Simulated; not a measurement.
Consider HfO2 (1T monolayer).

The cell holds 3 atoms: 1 Hf and 2 O. Its edges and angles: a = 3.252 Å, b = 3.252 Å, c = 27.100 Å, α = 90.0°, β = 90.0°, γ = 120.0°. Vacuum lies along c.

```
Hf O
1.0
     3.25245    0.00000    0.00000
    -1.62623    2.81671    0.00000
     0.00000    0.00000   27.10000
Hf O
1 2
Direct
  0.00000 0.00000 0.50000
  0.33333 0.66667 0.53579
  0.66667 0.33333 0.46421
```

The structure was relaxed with PBE. The runs that relaxed it are not among those shown. Spin-orbit coupling is left out unless a run names it.

Gaps computed with an electronic-structure code without a self-energy: PBE 4.83 eV and PBE+SOC 4.82 eV.

**Question.** Estimate the G0W0@PBE gap with 6×6×1 mesh, 481 empty bands, screening to 90 eV, PAW set soft_1 files.

About 7.36 eV: on its mesh the run moves the gap from 4.83 eV by +2.53 eV. Bands and cutoff are finite, so the gap is not at the basis limit. The miss can reach some tenths of an eV and take either sign; the mesh is an error of its own. The mesh in the plane is coarse for a sheet; gap and any exciton binding can still move on denser ones. The many-body steps are scalar-relativistic: spin-orbit coupling is not in them.

Measured cost of this study's runs, whether or not they are used above (HfO2, 3 atoms), all on 4 threads of Arm Neoverse V2, shared host:

| run | level | k-mesh | cutoff | empty bands | screening cutoff | frequencies | runs | wall time |
| --- | --- | --- | --- | --- | --- | --- | --- | --- |
| cell relaxation | PBE | 9×9×1 | 420 eV | – | – | – | 1 | 15 s |
| SCF and bands | PBE | 6×6×1 | 420 eV | – | – | – | 1 | 2.8 s |
| G0W0 | PBE | 3×3×1 to 9×9×1 | 420 eV | 79 to 884 | 27 eV to 135 eV | contour deformation; plasmon pole | 8 | 8 s to 9.6 min each |
| SCF and bands | HSE06 | 6×6×1 | 420 eV | – | – | – | 1 | 50 s |
| SCF and bands | PBE, spin-orbit | 9×9×1 | 420 eV | – | – | – | 1 | 26 s |
| SCF and bands | r2SCAN | 9×9×1 | 500 eV | – | – | – | 1 | 6.1 s |
| G0W0 | HSE06 | 6×6×1 | 420 eV | 223 | 54 eV | contour deformation | 1 | 3.2 min |
| G0W0 (altered settings) | PBE | 3×3×1 | 420 eV | 214 | 54 eV | contour deformation | 1 | 6.6 s |
| SCF and optical response | PBE | 18×18×1 | 420 eV | – | – | – | 1 | 30 s |
| SCF and bands | PBE0 | 6×6×1 | 420 eV | – | – | – | 1 | 50 s |

[Paths, hosts, dates, memory and timing lines, banners, echoed tables and standing remarks are left out of the program output.]

[Logs are printed without paths, hosts, clocks, repeated set-up lines and the standing remarks that a program may print on its own settings, such as how far it seeks lower states.]

[Runs of the session that timed out or met a known fault of the program may be left out.]

[Cells called generated may have been cut or substituted from an entry of the Crystallography Open Database or the Materials Project.]

[Hosts, paths, dates, database ids (printed as entryN), source tags and the programs' standing remarks are cut or masked in the printed files.]
